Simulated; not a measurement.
Entries from a set of simulations; values are calculated unless marked as measured.

```cif
data_sico
_symmetry_space_group_name_H-M 'P 1'
_symmetry_Int_Tables_number 1
_cell_length_a 7.5091
_cell_length_b 7.5091
_cell_length_c 7.5091
_cell_angle_alpha 90.000
_cell_angle_beta 90.000
_cell_angle_gamma 90.000
_cell_volume 423.41
loop_
_atom_site_label
_atom_site_type_symbol
_atom_site_fract_x
_atom_site_fract_y
_atom_site_fract_z
_atom_site_occupancy
Si1 Si 0.21773 0.87391 0.04578 1
Si2 Si 0.26790 0.59027 0.30645 1
Si3 Si 0.99964 0.30552 0.81107 1
Si4 Si 0.52550 0.07485 0.21558 1
Si5 Si 0.26891 0.98098 0.74198 1
Si6 Si 0.47872 0.70086 0.51090 1
Si7 Si 0.69438 0.44795 0.30598 1
Si8 Si 0.28759 0.39686 0.92948 1
Si9 Si 0.03947 0.11970 0.56285 1
Si10 Si 0.88175 0.16125 0.12295 1
O11 O 0.42664 0.91780 0.10084 1
O12 O 0.43360 0.43140 0.76478 1
O13 O 0.10024 0.49833 0.85884 1
O14 O 0.82399 0.27043 0.93537 1
O15 O 0.14176 0.72508 0.18930 1
O16 O 0.43129 0.05801 0.41677 1
O17 O 0.66296 0.64212 0.39744 1
O18 O 0.73268 0.01423 0.18203 1
O19 O 0.15497 0.45080 0.44524 1
O20 O 0.61376 0.65751 0.84852 1
C21 C 0.89630 0.33514 0.29684 1
C22 C 0.37655 0.44277 0.14824 1
C23 C 0.51733 0.58975 0.73877 1
C24 C 0.19839 0.16899 0.91187 1
C25 C 0.09982 0.07964 0.05712 1
C26 C 0.04536 0.31808 0.40364 1
C27 C 0.81933 0.02328 0.57841 1
C28 C 0.47741 0.95221 0.56897 1
C29 C 0.66172 0.98816 0.60676 1
C30 C 0.51436 0.32673 0.20127 1
_calc_subject 'Amorphous SiCO: valence band and core levels'
_calc_method 'DFT, PBEsol, plane-wave PAW, default files, scalar-relativistic'
_calc_program 'unnamed code'
_calc_settings_of_one_run 'cutoff 420 eV, 2×2×2 k-mesh, Fermi-Dirac occupations, smearing width 0.03 eV, photon energies (21.2, 100, 1486.7, 2150, 5414.7) eV, gaussian fwhm 0.45 eV, lorentzian fwhm at zero 0.1 eV, lorentzian slope 0.08 eV per eV, sample temperature 20 K, light unpolarised, analyser angle 54.7 deg from the beam (unpolarised) or the polarisation (linear), emission gaussian fwhm 0.3 eV, DOS method Gaussian, paw'
_calc_cost '6 runs, 75 s in all on 1 × NVIDIA GB200 with 8 threads of Arm Neoverse V2, shared host (the runs of this entry)'
_calc_notes 'The dynamics last under a picosecond in a cell of a few dozen atoms, so the model holds more coordination defects than a real glass, and only a few sites got holes. The model has no clear gap, though such a glass is an insulator or semiconductor: dangling, strained and miscoordinated bonds left by the fast quench fill it, and the semilocal gap is too small to begin with.'
_calc_strongest_listed_peak_within_13_ev_of_the_zero_at_1486p7_ev '4.9 eV binding, led by O 2p'
_calc_strongest_listed_peak_within_13_ev_of_the_zero_at_21p2_ev '4.7 eV binding, mostly O 2p'
_calc_spread_of_the_si_level_over_the_listed_sites '0.28 eV'
_calc_spread_of_the_o_level_over_the_listed_sites '0.99 eV'
_calc_spread_of_the_c_level_over_the_listed_sites '0.43 eV'
```

[Logs are printed without paths, hosts, clocks, repeated set-up lines and the standing remarks that a program may print on its own settings, such as how far it seeks lower states.]

[Hosts, paths, dates, database ids (printed as entryN), source tags and the programs' standing remarks are cut or masked in the printed files.]

[Maps of the electrostatic potential energy from the program leave out the sawtooth potential of an applied field or a dipole correction, so their vacuum need not be flat; work functions include it.]
